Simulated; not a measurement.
## 2H-WTe2 under TaSi2P4, AB: dipole of the cell against applied field, fitted and tested on a withheld row

System: 2H-WTe2 under TaSi2P4, AB, 2 Te, 1 W, 4 P, 2 Si and 1 Ta in the cell. Cell as run: a = 3.493, b = 3.493, c = 34.861 Å, angles 90.0, 90.0, 120.0°, 10 atoms. From the study “Stack of 2H-WTe2 under TaSi2P4, shifted by a third of the diagonal in a perpendicular field”.

Method: plane-wave DFT, PBE-D3(BJ), built-in PAW; response to a field along the normal, atoms held. The program's warnings: xc potential rough in thin density. There is no gap over 0.03 eV, with or without the field. The first relaxation ran with spin and lost its moment, and the later runs have none; other magnetic states were not tried. Spin-orbit coupling is left out, which matters for the bands of elements this heavy. The outer anions sit over the metal atoms, one of several polytypes of such layers and not the lowest for every compound.

Results; the value marked ? is withheld:

```
applied field (V/Å)  dipole of the cell (e·Å)
               -0.3                   -0.3781
               -0.1                         ?
                  0                   -0.0444
                0.1                    0.0667
                0.5                    0.5075
```

**Question.** What dipole of the cell should the row at applied field = -0.1 V/Å hold? Fit a suitable law to the other rows.

**Law.** In a weak field the induced dipole is proportional to the field, so the points should lie on a straight line whose intercept is the permanent dipole. In symbols, p = c0 + c1 F, with dipole of the cell in e·Å.

**Fit.** Least squares on 4 rows: the means are 0.075 for F and 0.037925 for the value; the sums about the means are Sxx = 0.3275 and Sxy = 0.362472. So c1 = Sxy/Sxx = 1.10679 and c0 = 0.037925 − c1 × 0.075 = -0.045084.

```
applied field (V/Å)  computed       fit  computed − fit
               -0.3   -0.3781  -0.37712        -0.00098
                  0   -0.0444  -0.04508         0.00068
                0.1    0.0667   0.06560         0.00110
                0.5    0.5075   0.50831        -0.00081
```

The slope, 1.11 e Å²/V, is the response of the cell; times 14.40 eV Å it is a polarisability volume α of 15.9 Å³. Over the cell's area of 10.57 Å², 4πα/A = 19 Å, which in a slab model is d (1 − 1/ε).

**Prediction.** At applied field = -0.1 V/Å the law predicts -0.15576 e·Å. The computed value is -0.1555 e·Å, 0.00026 above the prediction (0.2 % of it). The row lies between fitted rows, so this is an interpolation. The miss is smaller than the rms residual of the fit, 0.00091.

Measured cost of this study's runs, whether or not they are used above (PBE-D3(BJ), TaSi2Te2P4W, 10 atoms, k-mesh 18×18×1, cutoff 420 eV), all on 4 threads of Intel Xeon Platinum 8488C (Sapphire Rapids), shared host:

| run | runs | wall time |
| --- | --- | --- |
| SCF, bands and DOS | 2 | 55 to 60 s each |
| SCF and bands | 3 | 36 to 37 s each |

[Logs are printed without paths, hosts, clocks, repeated set-up lines and the standing remarks that a program may print on its own settings, such as how far it seeks lower states.]

[Hosts, paths, dates, database ids (printed as entryN), source tags and the programs' standing remarks are cut or masked in the printed files.]

[Maps of the electrostatic potential energy from the program leave out the sawtooth potential of an applied field or a dipole correction, so their vacuum need not be flat; planar profiles and work functions include it.]
